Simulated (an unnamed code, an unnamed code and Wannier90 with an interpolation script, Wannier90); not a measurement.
## Settings in Wannier-interpolated G0W0: GaN (honeycomb monolayer)

Aim: vary the Wannier model and the GW settings for GaN (honeycomb monolayer) and see what the interpolated bands lose.

Method: maximally localised Wannier functions from the overlaps of PBE states (plane waves, PAW), in Wannier90 4.0.3.

This is a report of a sequence of runs, with most program output left out.

## 1. Set-up

The cell holds 2 atoms: 1 Ga and 1 N. Cell: a = 3.212 Å, b = 3.212 Å, c = 23.200 Å, α = 90.0°, β = 90.0°, γ = 120.0°. Vacuum lies along c.

The structure was relaxed with PBE. The structure was generated from a model, not taken from a measurement. The runs that relaxed it are not among those shown.

## 2. Wannier model on 24×24×1, by Wannier90

Localised functions give a small Hamiltonian that interpolates between mesh points at no cost.

Input file w.win:

```
num_iter = 1200
conv_tol = 1.0e-8
conv_window = 5
dis_num_iter = 4000
dis_conv_tol = 1.0e-8
dis_mix_ratio = 0.7
write_hr = true
use_ws_distance = false
num_print_cycles = 50
! dft wannier90 interface
! projections by site (counted from 0) and shell: 0 4S, 0 4P, 1 2P
! states of the run's bands (counted from 1): 1-33
num_bands = 33
num_wann  = 7
dis_win_min = -11.52
dis_win_max = 10.59
dis_froz_min = -11.52
dis_froz_max = -0.24
guiding_centres = true
shell_list = 5 1

begin unit_cell_cart
Ang
       3.2121514812944487  -2.8867505049928965e-11                      0.0
      -1.6060757406222244        2.781804783619241                      0.0
                      0.0                      0.0                     23.2
end unit_cell_cart

begin atoms_frac
Ga        0.3333333333333333       0.6666666666666666                      0.5
N         0.6666666666666666       0.3333333333333333                      0.5
end atoms_frac

mp_grid = 24 24 1

[... the mesh's points ...]
```

Launch:

```
$ OMP_NUM_THREADS=1 mpirun -n 8 wannier90.x w > wannier90.x.log
```

This step gave:

```yaml
gauge_invariant_spread: 14.38 Å²
diagonal_spread: 0.08114 Å²
off_diagonal_spread: 4.083 Å²
total_spread: 18.54 Å²
disentanglement_steps: 431
r_m_s_interpolation_error: 1.97e-4 eV
r_m_s_error_near_the_gap: 2.37e-4 eV
```

Near the gap the model misses directly solved bands by 0.2 meV r.m.s. and by 1 meV at most in the window tested. This tests the starting bands, not the corrections carried with them.

## 3. Wannier model on 24×24×1, by the program's own minimiser

This step: maximally localised Wannier functions, PBE, plane waves, PAW.

Input file input.yaml:

```yaml
crystal:
  lattice:
    - [3.2121514813, 0.0, 0.0]
    - [-1.6060757406, 2.7818047836, 0.0]
    - [0.0, 0.0, 23.2]
  atoms:
    - { symbol: Ga, position: [0.3333333333, 0.6666666667, 0.4999999355] }
    - { symbol: "N", position: [0.6666666667, 0.3333333333, 0.5000000645] }
  periodic: [true, true, false]
kpoints:
  mp_grid: { grid: [12, 12, 1] }
hamiltonian:
  xc: pbe
scf:
  occupations: { method: fixed }
  n_extra_bands: 101
output:
  wannier:
    kmesh: [24, 24, 1]
    projections:
      - { species: Ga, l: s, shell: 4 }
      - { species: Ga, l: p, shell: 4 }
      - { species: "N", l: p, shell: 2 }
    minimise: true
    write_hr: true
    seedname: w
    conv_tol: 1.0e-06
    max_iter: 20000
    stability_check: false
    disentanglement:
      window: [-11.52, 10.59]
      frozen_window: [-11.52, -0.24]
      conv_tol: 1.0e-08
```

Launch:

```
$ dft run input.yaml --threads 12 --pin off --max-ram 22118MiB --backend cpu --events-out ev --progress --plain --runs-dir out
```

Wall time 30 s (12 threads); peak memory 4.7 GiB; 5.2 min of CPU time.

Numbers from this step:

* gauge-invariant spread: 14.38 Å²
* diagonal spread: 0.08115 Å²
* off-diagonal spread: 4.083 Å²
* total spread: 18.54 Å²
* least projectability: 0.2533
* localisation steps: 239
* disentanglement steps: 652
* r.m.s. interpolation error: 1.97e-4 eV
* r.m.s. error near the gap: 2.38e-4 eV

Near the gap the model misses directly solved bands by 0.2 meV r.m.s. and by 1 meV at most in the window tested. This tests the starting bands, not the corrections carried with them.

Frozen up to 5.05 eV; above it the model need not follow the bands. Electronic bands along the path, in eV, zero at the valence-band top; v1 is the highest filled band, c1 the lowest empty one:

| point | v3 | v2 | v1 | c1 | c2 | c3 | c4 |
| --- | --- | --- | --- | --- | --- | --- | --- |
| Γ | -2.57 | -0.30 | -0.30 | 2.15 | 4.77 | 10.93 | 10.93 |
| halfway | -3.51 | -1.66 | -1.26 | 4.16 | 5.47 | 8.84 | 13.11 |
| M | -6.07 | -2.08 | -0.34 | 4.77 | 5.26 | 8.60 | 15.39 |
| halfway | -5.86 | -3.15 | -0.19 | 4.92 | 6.42 | 8.78 | 13.02 |
| K | -5.55 | -4.24 | 0.00 | 5.07 | 7.39 | 9.46 | 11.19 |
| halfway | -3.89 | -1.93 | -1.39 | 4.75 | 5.49 | 8.78 | 13.13 |
| Γ | -2.57 | -0.30 | -0.30 | 2.15 | 4.77 | 10.93 | 10.93 |

The same for Kohn-Sham, solved directly:

| point | v3 | v2 | v1 | c1 | c2 | c3 | c4 |
| --- | --- | --- | --- | --- | --- | --- | --- |
| Γ | -2.57 | -0.30 | -0.30 | 2.15 | 4.77 | 5.15 | 5.92 |
| M | -6.07 | -2.08 | -0.34 | 4.77 | 5.23 | 8.25 | 9.23 |
| K | -5.55 | -4.24 | 0.00 | 5.07 | 7.38 | 8.87 | 9.34 |
| Γ | -2.57 | -0.30 | -0.30 | 2.15 | 4.77 | 5.15 | 5.92 |

## 4. Wannier model on 12×12×1, by Wannier90

This step: maximally localised Wannier functions from the overlaps of PBE states (plane waves, PAW).

w.win: that of step 2 with these lines changed.

```diff
@@ -11,4 +11,4 @@
 ! projections by site (counted from 0) and shell: 0 4S, 0 4P, 1 2P
-! states of the run's bands (counted from 1): 1-33
-num_bands = 33
+! states of the run's bands (counted from 1): 1-32
+num_bands = 32
 num_wann  = 7
@@ -19,3 +19,3 @@
 guiding_centres = true
-shell_list = 5 1
+shell_list = 2 1
 
@@ -33,3 +33,3 @@
 
-mp_grid = 24 24 1
+mp_grid = 12 12 1
```

Launch:

```
$ OMP_NUM_THREADS=1 mpirun -n 8 wannier90.x w > wannier90.x.log
```

Hardware: 8 MPI ranks.

Numbers from this step:

* gauge-invariant spread: 13.60 Å²
* diagonal spread: 0.07818 Å²
* off-diagonal spread: 4.045 Å²
* total spread: 17.72 Å²
* disentanglement steps: 125
* r.m.s. interpolation error: 0.001282 eV
* r.m.s. error near the gap: 0.001641 eV

Near the gap the model misses directly solved bands by 1.6 meV r.m.s. and by 7 meV at most in the window tested. This tests the starting bands, not the corrections carried with them.

Frozen up to 5.05 eV; above it the model need not follow the bands. Electronic bands along the path, in eV, zero at the valence-band top; v1 is the highest filled band, c1 the lowest empty one:

| point | v3 | v2 | v1 | c1 | c2 | c3 | c4 |
| --- | --- | --- | --- | --- | --- | --- | --- |
| Γ | -2.57 | -0.30 | -0.30 | 2.15 | 4.77 | 10.93 | 10.93 |
| halfway | -3.51 | -1.66 | -1.26 | 4.16 | 5.49 | 8.85 | 13.11 |
| M | -6.07 | -2.08 | -0.34 | 4.77 | 5.26 | 8.65 | 15.39 |
| halfway | -5.86 | -3.15 | -0.19 | 4.92 | 6.42 | 8.83 | 13.16 |
| K | -5.55 | -4.24 | 0.00 | 5.07 | 7.38 | 9.49 | 11.31 |
| halfway | -3.89 | -1.93 | -1.39 | 4.75 | 5.50 | 8.78 | 13.14 |
| Γ | -2.57 | -0.30 | -0.30 | 2.15 | 4.77 | 10.93 | 10.93 |

The same for Kohn-Sham, solved directly:

| point | v3 | v2 | v1 | c1 | c2 | c3 | c4 |
| --- | --- | --- | --- | --- | --- | --- | --- |
| Γ | -2.57 | -0.30 | -0.30 | 2.15 | 4.77 | 5.15 | 5.92 |
| M | -6.07 | -2.08 | -0.34 | 4.77 | 5.23 | 8.25 | 9.23 |
| K | -5.55 | -4.24 | 0.00 | 5.07 | 7.38 | 8.87 | 9.34 |
| Γ | -2.57 | -0.30 | -0.30 | 2.15 | 4.77 | 5.15 | 5.92 |

## 5. A faulty Wannier input

w.win: that of step 4 with these lines changed.

```diff
@@ -10,6 +10,6 @@
 ! dft wannier90 interface
-! projections by site (counted from 0) and shell: 0 4S, 0 4P, 1 2P
+! projections by site (counted from 0) and shell: 1 2P
 ! states of the run's bands (counted from 1): 1-32
 num_bands = 32
-num_wann  = 7
+num_wann  = 3
 dis_win_min = -11.52
```

The run stopped with an error.

The program's words: ERROR AT K-POINT    1 THERE ARE  5 BANDS INSIDE THE INNER WINDOW AND ONLY 3 TARGET BANDS dis_windows: More states in the frozen window than target WFs thus causing the job to be terminated. The first process to do so was:

The fault put into this input: trial orbitals that do not span the target bands.

## 6. G0W0: 12×12×1 mesh, 336 empty bands, screening to 80 eV

Now the one-shot GW correction: screening in the RPA, then the self-energy of the levels asked for.

This step: G0W0 on PBE, plane waves, PAW.

input.yaml, the sections that differ from step 3:

```yaml
scf:
  occupations: { method: fixed }
gw:
  n_empty_bands: 336
  ecut_chi: 80.0
  qp_bands: [v3, c2]
  screening: { model: contour_deformation }
# crystal, kpoints, hamiltonian: as in step 3
# output: removed
```

Launch:

```
$ dft run input.yaml --threads 12 --pin off --max-ram 22118MiB --backend cpu --events-out ev --progress --plain --runs-dir out
```

Wall time 5.6 min (12 threads); peak memory 5.6 GiB.

The G0W0 gap on the mesh is 4.186 eV.

## 7. G0W0: 6×6×1 mesh, 336 empty bands, screening to 80 eV

input.yaml: that of step 6 with these lines changed.

```diff
@@ -10,3 +10,3 @@
 kpoints:
-  mp_grid: { grid: [12, 12, 1] }
+  mp_grid: { grid: [6, 6, 1] }
 hamiltonian:
```

Wall time 31 s (12 threads); peak memory 3.4 GiB; 5.6 min of CPU time.

The G0W0 gap on the mesh is 4.113 eV.

## 8. G0W0: 12×12×1 mesh, 156 empty bands, screening to 48 eV

input.yaml: that of step 7 with these lines changed.

```diff
@@ -10,3 +10,3 @@
 kpoints:
-  mp_grid: { grid: [6, 6, 1] }
+  mp_grid: { grid: [12, 12, 1] }
 hamiltonian:
@@ -16,4 +16,4 @@
 gw:
-  n_empty_bands: 336
-  ecut_chi: 80.0
+  n_empty_bands: 156
+  ecut_chi: 48
   qp_bands: [v3, c2]
```

It took 72 s on 12 threads; peak memory 2.3 GiB; 12 min of CPU time.

The G0W0 gap on the mesh is 4.061 eV.

## 9. G0W0: 12×12×1 mesh, 336 empty bands, screening to 80 eV, plasmon pole

input.yaml: that of step 8 with these lines changed.

```diff
@@ -16,5 +16,5 @@
 gw:
-  n_empty_bands: 156
-  ecut_chi: 48
+  n_empty_bands: 336
+  ecut_chi: 80.0
   qp_bands: [v3, c2]
-  screening: { model: contour_deformation }
+  screening: { model: godby_needs }
```

Elapsed: 4.9 min, on 12 threads; peak memory 5.6 GiB.

The G0W0 gap on the mesh is 4.298 eV.

## 10. Interpolated results

Times are wall times on 12 threads of Arm Neoverse V2, shared host, good to a factor of about two.

| GW mesh | empty bands | cutoff (eV) | frequency | gap on mesh (eV) | gap over zone (eV) | direct gap (eV) | valence width (eV) | GW time |
| --- | --- | --- | --- | --- | --- | --- | --- | --- |
| 12×12×1 | 336 | 80 | contour deformation | 4.186 | 4.186 | 4.475 | 6.181 | 5.6 min |
| 6×6×1 | 336 | 80 | contour deformation | 4.113 | 4.115 | 4.415 | 6.182 | 31 s |
| 12×12×1 | 156 | 48 | contour deformation | 4.061 | 4.061 | 4.292 | 6.164 | 72 s |
| 12×12×1 | 336 | 80 | plasmon pole | 4.298 | 4.298 | 4.523 | 6.541 | 4.9 min |

## 11. Summary of results

```json
{"12×12×1 mesh, 336 empty bands, screening to 80 eV": "4.19 eV", "6×6×1 mesh, 336 empty bands, screening to 80 eV": "4.12 eV", "12×12×1 mesh, 156 empty bands, screening to 48 eV": "4.06 eV", "12×12×1 mesh, 336 empty bands, screening to 80 eV, plasmon pole": "4.30 eV"}
```

What this shows: The largest change, −0.12 eV in the gap over the zone, comes with 12×12×1 mesh, 156 empty bands, screening to 48 eV. The first run is a reference, not a converged one, and where a row moves several settings no single cause can be named. Rows on another GW mesh add that mesh's corrections to the bands of the one model. The program's own minimiser ends at the same spread as the first model, 18.5 Å², from the same trial orbitals; this need not be the lowest minimum. Coarser Wannier mesh (12×12×1): the miss near the gap goes from under 1 (the model on 24×24×1) to 2 meV and the total spread from 18.5 to 17.7 Å². With 6×6×1 mesh, 336 empty bands, screening to 80 eV the gap over the zone moves by −0.07 eV and that on the mesh by −0.07 eV. With 12×12×1 mesh, 156 empty bands, screening to 48 eV the gap over the zone moves by −0.12 eV and that on the mesh by −0.13 eV. With 12×12×1 mesh, 336 empty bands, screening to 80 eV, plasmon pole the gap over the zone moves by +0.11 eV and that on the mesh by +0.11 eV. Gaps over the zone and on the mesh differ where an edge lies off the mesh, or where a GW run starts from another density: the starting gap over the zone is 2.154 eV, on the GW meshes it is 2.154 eV and 2.152 eV. The many-body steps are scalar-relativistic: spin-orbit coupling is not in them.

[Paths, hosts, dates, memory and timing lines, banners, echoed tables and standing remarks are left out of the program output.]

[Logs are printed without paths, hosts, clocks, repeated set-up lines and the standing remarks that a program may print on its own settings, such as how far it seeks lower states.]

[Runs of the session that timed out or met a known fault of the program may be left out.]

[Hosts, paths, dates, database ids (printed as entryN), source tags and the programs' standing remarks are cut or masked in the printed files.]
